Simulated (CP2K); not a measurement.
## Core excitations of nitrosoethylene

Wanted: line positions and strengths at the C K and N K edges of nitrosoethylene.

Program: CP2K 2026.2. Level of theory: linear-response TDDFT with core-valence separation, all-electron GAPW. Results are calculated unless marked as measured.

Most raw output is cut from this account.

### Step 1. The structure

Bond lengths: C1–C2 1.340 Å, C2–N3 1.335 Å, N3–O4 1.237 Å, C1–H5 1.086 Å, C1–H6 1.084 Å, C2–H7 1.087 Å. Angles: C1–C2–N3 126.2°, C1–C2–H7 118.2°, N3–C2–H7 115.6°, C2–C1–H5 122.2°, C2–C1–H6 120.4°, H5–C1–H6 117.3°, C2–N3–O4 116.6°.

### Step 2. Geometry

The start structure is a rough guess, built from the bonding pattern.

Input file run.inp:

```
&GLOBAL
  PROJECT mol
  RUN_TYPE GEO_OPT
  PRINT_LEVEL LOW
  PREFERRED_DIAG_LIBRARY SCALAPACK
&END GLOBAL
&MOTION
  &GEO_OPT
    OPTIMIZER BFGS
    MAX_ITER 60
    MAX_FORCE 6.0E-4
    MAX_DR 6.0E-3
    RMS_DR 3.0E-3
  &END GEO_OPT
&END MOTION
&FORCE_EVAL
  &DFT
    BASIS_SET_FILE_NAME BASIS_MOLOPT_UZH
    POTENTIAL_FILE_NAME POTENTIAL_UZH
    CHARGE 0
    &MGRID
      CUTOFF 320
      REL_CUTOFF 40
    &END MGRID
    &SCF
      EPS_SCF 1.0E-6
      MAX_SCF 60
    &END SCF
    &XC
      &XC_FUNCTIONAL PBE
      &END XC_FUNCTIONAL
    &END XC
  &END DFT
  &SUBSYS
    &CELL
      ABC 11 11 11
      PERIODIC XYZ
    &END CELL
    &TOPOLOGY
      &CENTER_COORDINATES
      &END CENTER_COORDINATES
    &END TOPOLOGY
    &COORD
      C    -0.849900    0.132900   -0.205000
      C     0.245600   -0.521900    0.204500
      N     1.478100   -0.017400    0.292400
      O     1.615500    1.166600   -0.036600
      H    -0.821300    1.173700   -0.512200
      H    -1.809800   -0.370300   -0.240400
      H     0.141800   -1.563500    0.497300
    &END COORD
    &KIND C
      BASIS_SET TZV2P-MOLOPT-PBE-GTH-q4
      POTENTIAL GTH-PBE-q4
    &END KIND
    &KIND N
      BASIS_SET TZV2P-MOLOPT-PBE-GTH-q5
      POTENTIAL GTH-PBE-q5
    &END KIND
    &KIND O
      BASIS_SET TZV2P-MOLOPT-PBE-GTH-q6
      POTENTIAL GTH-PBE-q6
    &END KIND
    &KIND H
      BASIS_SET TZV2P-MOLOPT-PBE-GTH-q1
      POTENTIAL GTH-PBE-q1
    &END KIND
  &END SUBSYS
&END FORCE_EVAL
```

Launch:

```bash
OMP_NUM_THREADS=2 cp2k.psmp -i run.inp -o run.out
```

Run time: 5.9 min. Hardware: 2 threads of Arm Neoverse V2, shared host; peak memory 0.74 GiB.

The optimisation converged. Bond lengths (Å): C1–C2 1.341, C2–N3 1.448, N3–O4 1.231, C–H 1.089 to 1.091.

### Step 3. C K edge, PBEh(45%), aug-cc-pVDZ

One atom of each bonding pattern is excited: C1 (bonded to C and 2 H) and C2 (bonded to C, N and H).

Input file run.inp:

```
&GLOBAL
  PROJECT mol
  RUN_TYPE ENERGY
  PRINT_LEVEL LOW
  PREFERRED_DIAG_LIBRARY SCALAPACK
&END GLOBAL
&FORCE_EVAL
  &DFT
    BASIS_SET_FILE_NAME EMSL_BASIS_SETS
    POTENTIAL_FILE_NAME POTENTIAL
    AUTO_BASIS RI_XAS MEDIUM
    CHARGE 0
    &MGRID
      CUTOFF 300
      REL_CUTOFF 50
      NGRIDS 5
    &END MGRID
    &QS
      METHOD GAPW
    &END QS
    &POISSON
      PERIODIC NONE
      PSOLVER WAVELET
    &END POISSON
    &SCF
      SCF_GUESS ATOMIC
      EPS_SCF 1.0E-07
      MAX_SCF 60
    &END SCF
    &XC
      &XC_FUNCTIONAL
        &HYB_GGA_XC_PBEH
          _BETA 0.45
        &END HYB_GGA_XC_PBEH
      &END XC_FUNCTIONAL
      &HF
        FRACTION 0.45
        &MEMORY
          MAX_MEMORY 4800
        &END MEMORY
      &END HF
    &END XC
    &XAS_TDP
      &DONOR_STATES
        DEFINE_EXCITED BY_INDEX
        ATOM_LIST 1 2
        STATE_TYPES 1s 1s
        N_SEARCH 4
        LOCALIZE
      &END DONOR_STATES
      TAMM_DANCOFF T
      N_EXCITED 30
      GRID C 150 200
      &KERNEL
        RI_REGION 3
        &XC_FUNCTIONAL
          &HYB_GGA_XC_PBEH
            _BETA 0.45
          &END HYB_GGA_XC_PBEH
        &END XC_FUNCTIONAL
        &EXACT_EXCHANGE
          FRACTION 0.45
        &END EXACT_EXCHANGE
      &END KERNEL
    &END XAS_TDP
    &LOCALIZE
    &END LOCALIZE
  &END DFT
  &SUBSYS
    &CELL
      ABC 12 12 12
      PERIODIC NONE
    &END CELL
    &TOPOLOGY
      &CENTER_COORDINATES
      &END CENTER_COORDINATES
    &END TOPOLOGY
    &COORD
      C    -0.868880    0.072707   -0.279190
      C     0.173207   -0.471189    0.366650
      N     1.529539    0.006016    0.191568
      O     1.626345    1.200812   -0.086764
      H    -0.720084    0.960392   -0.895301
      H    -1.862804   -0.369672   -0.232948
      H     0.122677   -1.399067    0.935985
    &END COORD
    &KIND C
      BASIS_SET aug-cc-pVDZ
      POTENTIAL ALL
    &END KIND
    &KIND N
      BASIS_SET aug-cc-pVDZ
      POTENTIAL ALL
    &END KIND
    &KIND O
      BASIS_SET aug-cc-pVDZ
      POTENTIAL ALL
    &END KIND
    &KIND H
      BASIS_SET aug-cc-pVDZ
      POTENTIAL ALL
    &END KIND
  &END SUBSYS
&END FORCE_EVAL
```

It took 50 s on 2 threads; peak memory 1.2 GiB; 84 s of CPU time.

119 basis functions. The leading line of an atom is its first one with 35 % of the strongest within 2.5 eV of its lowest line over the strength cut. The first lines with a strength over 0.0015, states within 0.01 eV together:

```
                     atom  energy (eV)  states  strength, one atom
 C1 (bonded to C and 2 H)       279.92       1              0.0497
                                284.37       1              0.0075
                                284.92       1              0.0101
                                285.53       1              0.0154
                                286.30       1              0.0051
                                286.55       1              0.0064
                                287.00       1              0.0026
C2 (bonded to C, N and H)       280.86       1              0.0218
                                283.01       1              0.0353
                                285.16       1              0.0162
                                286.12       1              0.0032
                                286.72       1              0.0024
                                286.85       1              0.0044
                                286.93       1              0.0069
```

On this uncorrected scale the thresholds (GW2X ionisation energy less its shift, from the run below) lie at C1 287.1 and C2 287.3 eV; lines above them are discretised continuum.

Broadened with Gaussians of full width 0.5 eV, alike atoms added (oscillator strength per eV; rows of zeros left out):

```
E (eV)    sum     C1     C2
279.25  0.001  0.001  0.000
279.50  0.013  0.013  0.000
279.75  0.067  0.067  0.000
280.00  0.087  0.087  0.000
280.25  0.030  0.029  0.001
280.50  0.012  0.002  0.010
280.75  0.035  0.000  0.035
281.00  0.033  0.000  0.033
281.25  0.008  0.000  0.008
282.50  0.004  0.000  0.004
282.75  0.032  0.000  0.032
283.00  0.066  0.000  0.066
283.25  0.035  0.000  0.035
283.50  0.005  0.000  0.005
284.00  0.003  0.003  0.000
284.25  0.012  0.012  0.000
284.50  0.015  0.014  0.000
284.75  0.022  0.017  0.005
285.00  0.042  0.019  0.023
285.25  0.045  0.018  0.027
285.50  0.037  0.029  0.008
285.75  0.019  0.017  0.002
286.00  0.012  0.007  0.005
286.25  0.019  0.014  0.006
286.50  0.026  0.018  0.008
286.75  0.032  0.011  0.021
287.00  0.029  0.008  0.021
287.25  0.026  0.012  0.013
287.50  0.035  0.017  0.018
287.75  0.027  0.010  0.017
288.00  0.029  0.014  0.014
288.25  0.037  0.019  0.018
288.50  0.028  0.011  0.018
288.75  0.028  0.010  0.018
289.00  0.021  0.009  0.013
289.25  0.009  0.005  0.004
289.50  0.008  0.003  0.005
289.75  0.008  0.001  0.008
290.00  0.012  0.000  0.012
290.25  0.014  0.001  0.013
290.50  0.008  0.001  0.007
290.75  0.009  0.003  0.006
291.00  0.013  0.009  0.003
291.25  0.010  0.009  0.001
291.50  0.006  0.005  0.001
291.75  0.013  0.007  0.006
292.00  0.027  0.005  0.022
292.25  0.034  0.009  0.025
292.50  0.038  0.019  0.019
292.75  0.044  0.014  0.029
293.00  0.051  0.023  0.028
293.25  0.057  0.039  0.017
293.50  0.035  0.023  0.012
293.75  0.032  0.015  0.018
```

### Step 4. GW2X correction, C K edge

Changed: GW2X switched on. The orbitals of the earlier run with this functional and basis are copied in, so most of the SCF is skipped.

run.inp: that of step 3 with these lines changed.

```diff
@@ -25,3 +25,3 @@
     &SCF
-      SCF_GUESS ATOMIC
+      SCF_GUESS RESTART
       EPS_SCF 1.0E-07
@@ -64,2 +64,4 @@
       &END KERNEL
+      &GW2X
+      &END GW2X
     &END XAS_TDP
```

Elapsed: 14 s, on 2 threads; peak memory 1.2 GiB.

The closing ENERGY line (-206.687 Ha) differs from the SCF total energy (-207.667 Ha); it is printed after the GW2X step and isn't used here.

Against PBEh(45%) in aug-cc-pVDZ, the leading lines move by +6.13 eV (C1, to 286.05) and +6.01 eV (C2, to 286.87).

```
atom  GW2X shift (eV)  core ionisation energy (eV)  leading line (eV)  term value (eV)
  C1             6.13                       293.24             286.05             7.19
  C2             6.01                       293.35             286.87             6.48
```

### Step 5. N K edge, PBEh(45%), aug-cc-pVDZ

One atom of each bonding pattern is excited: N3 (bonded to C and O).

run.inp: that of step 4 with these lines changed.

```diff
@@ -45,4 +45,4 @@
         DEFINE_EXCITED BY_INDEX
-        ATOM_LIST 1 2
-        STATE_TYPES 1s 1s
+        ATOM_LIST 3
+        STATE_TYPES 1s
         N_SEARCH 4
@@ -52,3 +52,3 @@
       N_EXCITED 30
-      GRID C 150 200
+      GRID N 150 200
       &KERNEL
@@ -64,4 +64,2 @@
       &END KERNEL
-      &GW2X
-      &END GW2X
     &END XAS_TDP
```

The job ended after 10 s (2 threads; peak memory 1.2 GiB; 16 s of CPU time).

119 basis functions. The leading line of an atom is its first one with 35 % of the strongest within 2.5 eV of its lowest line over the strength cut. The first lines with a strength over 0.0015, states within 0.01 eV together:

```
                  atom  energy (eV)  states  strength, one atom
N3 (bonded to C and O)       394.37       1              0.0674
                             401.05       1              0.0092
                             402.44       1              0.0028
                             403.32       1              0.0023
                             403.53       1              0.0234
                             403.86       1              0.0018
                             404.41       1              0.0051
```

On this uncorrected scale the thresholds (GW2X ionisation energy less its shift, from the run below) lie at N3 404.0 eV; lines above them are discretised continuum.

Broadened with Gaussians of full width 0.5 eV, alike atoms added (oscillator strength per eV; rows of zeros left out):

```
E (eV)    sum
393.75  0.002
394.00  0.029
394.25  0.109
394.50  0.103
394.75  0.025
395.00  0.002
400.50  0.001
400.75  0.007
401.00  0.017
401.25  0.011
401.50  0.002
402.00  0.001
402.25  0.004
402.50  0.005
402.75  0.002
403.00  0.005
403.25  0.024
403.50  0.047
403.75  0.029
404.00  0.008
404.25  0.012
404.50  0.030
404.75  0.047
405.00  0.032
405.25  0.010
405.50  0.007
405.75  0.011
406.00  0.012
406.25  0.010
406.50  0.006
406.75  0.021
407.00  0.049
407.25  0.033
407.50  0.010
407.75  0.011
408.00  0.014
408.25  0.009
```

### Step 6. GW2X correction, N K edge

Changed: GW2X switched on. The orbitals of the earlier run with this functional and basis are copied in, so most of the SCF is skipped.

run.inp: that of step 5 with these lines changed.

```diff
@@ -64,2 +64,4 @@
       &END KERNEL
+      &GW2X
+      &END GW2X
     &END XAS_TDP
```

The job ended after 11 s (2 threads; peak memory 1.2 GiB).

The closing ENERGY line (-206.687 Ha) differs from the SCF total energy (-207.667 Ha); it is printed after the GW2X step and isn't used here.

Against PBEh(45%) in aug-cc-pVDZ, the leading line moves by +6.00 eV, to 400.37 eV.

```
atom  GW2X shift (eV)  core ionisation energy (eV)  leading line (eV)  term value (eV)
  N3             6.01                       409.97             400.37             9.60
```

### Step 7. Another functional, C K edge

Changed: functional from PBEh(45%) to BHandHLYP.

run.inp: that of step 3 with these lines changed.

```diff
@@ -31,8 +31,7 @@
       &XC_FUNCTIONAL
-        &HYB_GGA_XC_PBEH
-          _BETA 0.45
-        &END HYB_GGA_XC_PBEH
+        &HYB_GGA_XC_BHANDHLYP
+        &END HYB_GGA_XC_BHANDHLYP
       &END XC_FUNCTIONAL
       &HF
-        FRACTION 0.45
+        FRACTION 0.5
         &MEMORY
@@ -56,8 +55,7 @@
         &XC_FUNCTIONAL
-          &HYB_GGA_XC_PBEH
-            _BETA 0.45
-          &END HYB_GGA_XC_PBEH
+          &HYB_GGA_XC_BHANDHLYP
+          &END HYB_GGA_XC_BHANDHLYP
         &END XC_FUNCTIONAL
         &EXACT_EXCHANGE
-          FRACTION 0.45
+          FRACTION 0.5
         &END EXACT_EXCHANGE
```

The job ended after 45 s (2 threads; peak memory 1.2 GiB; 74 s of CPU time).

Against PBEh(45%) in aug-cc-pVDZ, the leading lines move by +2.14 eV (C1, to 282.06) and +2.49 eV (C2, to 283.35); the strength of C1's goes from 0.0497 to 0.0533. The next line of C1 over the strength cut lies 4.72 eV higher, against 4.45.

### Step 8. Another functional, N K edge

Changed: functional from PBEh(45%) to PBE.

run.inp: that of step 5 with these lines changed.

```diff
@@ -25,3 +25,3 @@
     &SCF
-      SCF_GUESS RESTART
+      SCF_GUESS ATOMIC
       EPS_SCF 1.0E-07
@@ -31,12 +31,5 @@
       &XC_FUNCTIONAL
-        &HYB_GGA_XC_PBEH
-          _BETA 0.45
-        &END HYB_GGA_XC_PBEH
+        &PBE
+        &END PBE
       &END XC_FUNCTIONAL
-      &HF
-        FRACTION 0.45
-        &MEMORY
-          MAX_MEMORY 4800
-        &END MEMORY
-      &END HF
     &END XC
@@ -56,9 +49,5 @@
         &XC_FUNCTIONAL
-          &HYB_GGA_XC_PBEH
-            _BETA 0.45
-          &END HYB_GGA_XC_PBEH
+          &PBE
+          &END PBE
         &END XC_FUNCTIONAL
-        &EXACT_EXCHANGE
-          FRACTION 0.45
-        &END EXACT_EXCHANGE
       &END KERNEL
```

The job ended after 33 s (2 threads; peak memory 0.95 GiB; 53 s of CPU time).

Against PBEh(45%) in aug-cc-pVDZ, the leading line moves by -14.23 eV, to 380.14 eV; the strength of N3's goes from 0.0674 to 0.0308. The next line of N3 over the strength cut lies 2.99 eV higher, against 6.68.

### Step 9. Another basis, C K edge

Changed: basis from aug-cc-pVDZ to pc-1.

run.inp: that of step 3 with these lines changed.

```diff
@@ -87,3 +87,3 @@
     &KIND C
-      BASIS_SET aug-cc-pVDZ
+      BASIS_SET pc-1
       POTENTIAL ALL
@@ -91,3 +91,3 @@
     &KIND N
-      BASIS_SET aug-cc-pVDZ
+      BASIS_SET pc-1
       POTENTIAL ALL
@@ -95,3 +95,3 @@
     &KIND O
-      BASIS_SET aug-cc-pVDZ
+      BASIS_SET pc-1
       POTENTIAL ALL
@@ -99,3 +99,3 @@
     &KIND H
-      BASIS_SET aug-cc-pVDZ
+      BASIS_SET pc-1
       POTENTIAL ALL
```

Wall time 37 s (2 threads); peak memory 1 GiB; 57 s of CPU time.

Against PBEh(45%) in aug-cc-pVDZ, the leading lines move by -0.32 eV (C1, to 279.60) and -0.37 eV (C2, to 280.49); the strength of C1's goes from 0.0497 to 0.0528. The next line of C1 over the strength cut lies 4.57 eV higher, against 4.45.

```
                     atom  energy (eV)  states  strength, one atom
 C1 (bonded to C and 2 H)       279.60       1              0.0528
                                284.17       1              0.0086
                                285.33       1              0.0215
                                285.90       1              0.0229
C2 (bonded to C, N and H)       280.49       1              0.0240
                                282.69       1              0.0370
                                285.43       1              0.0297
                                287.02       1              0.0170
```

### Step 10. Another basis, N K edge

Changed: basis from aug-cc-pVDZ to 6-31G*.

run.inp: that of step 5 with these lines changed.

```diff
@@ -25,3 +25,3 @@
     &SCF
-      SCF_GUESS RESTART
+      SCF_GUESS ATOMIC
       EPS_SCF 1.0E-07
@@ -87,3 +87,3 @@
     &KIND C
-      BASIS_SET aug-cc-pVDZ
+      BASIS_SET 6-31G*
       POTENTIAL ALL
@@ -91,3 +91,3 @@
     &KIND N
-      BASIS_SET aug-cc-pVDZ
+      BASIS_SET 6-31G*
       POTENTIAL ALL
@@ -95,3 +95,3 @@
     &KIND O
-      BASIS_SET aug-cc-pVDZ
+      BASIS_SET 6-31G*
       POTENTIAL ALL
@@ -99,3 +99,3 @@
     &KIND H
-      BASIS_SET aug-cc-pVDZ
+      BASIS_SET 6-31G*
       POTENTIAL ALL
```

The job ended after 36 s (2 threads; peak memory 1 GiB).

Against PBEh(45%) in aug-cc-pVDZ, the leading line moves by +0.01 eV, to 394.38 eV. The next line of N3 over the strength cut lies 6.82 eV higher, against 6.68.

```
                  atom  energy (eV)  states  strength, one atom
N3 (bonded to C and O)       394.38       1              0.0664
                             401.20       1              0.0102
                             403.88       1              0.0412
                             405.05       1              0.0079
```

### Step 11. The C K edge level by level

```
           level  exact exchange (%)  C1 (eV)  C2 (eV)
       PBEh(45%)                  45   279.92   280.86
       BHandHLYP                  50   282.06   283.35
PBEh(45%) + GW2X                  45   286.05   286.87
```

Leading lines.

### Step 12. The N K edge level by level

```
           level  exact exchange (%)  N3 (eV)
             PBE                   0   380.14
       PBEh(45%)                  45   394.37
PBEh(45%) + GW2X                  45   400.37
```

Leading lines.

### Step 13. What came out

```yaml
c_1s_ionisation_energy_pbeh_45_gw2x: C1 293.24 and C2 293.35 eV
n_1s_ionisation_energy_pbeh_45_gw2x: N3 409.97 eV
c_k_edge_leading_lines_pbeh_45_gw2x: C1 286.05 eV and C2 286.87 eV
n_k_edge_leading_lines_pbeh_45_gw2x: N3 400.37 eV
```

In words: At the C K edge the leading line of C1 moves from 279.9 eV (PBEh(45%)) to 282.1 eV (BHandHLYP); with GW2X it lies at 286.1 eV (PBEh(45%)). At PBEh(45%) + GW2X the leading lines run from C1 (bonded to C and 2 H) to C2 (bonded to C, N and H) over 0.82 eV. At the N K edge the leading line of N3 moves from 380.1 eV (PBE) to 394.4 eV (PBEh(45%)); with GW2X it lies at 400.4 eV (PBEh(45%)). Lines are vertical, at one geometry, with no vibrational structure. GW2X ionisation energies and lines can be off by 1 to 2 eV either way, and a good line position may hide errors that cancel. These values hold no scalar relativity, about 0.1 eV for C 1s. Rydberg lines, and the discretised continuum above threshold, depend on the basis and the box.

[Logs are printed without paths, hosts, clocks, repeated set-up lines and the standing remarks that a program may print on its own settings, such as how far it seeks lower states.]

[Hosts, paths, dates, database ids (printed as entryN), source tags and the programs' standing remarks are cut or masked in the printed files.]
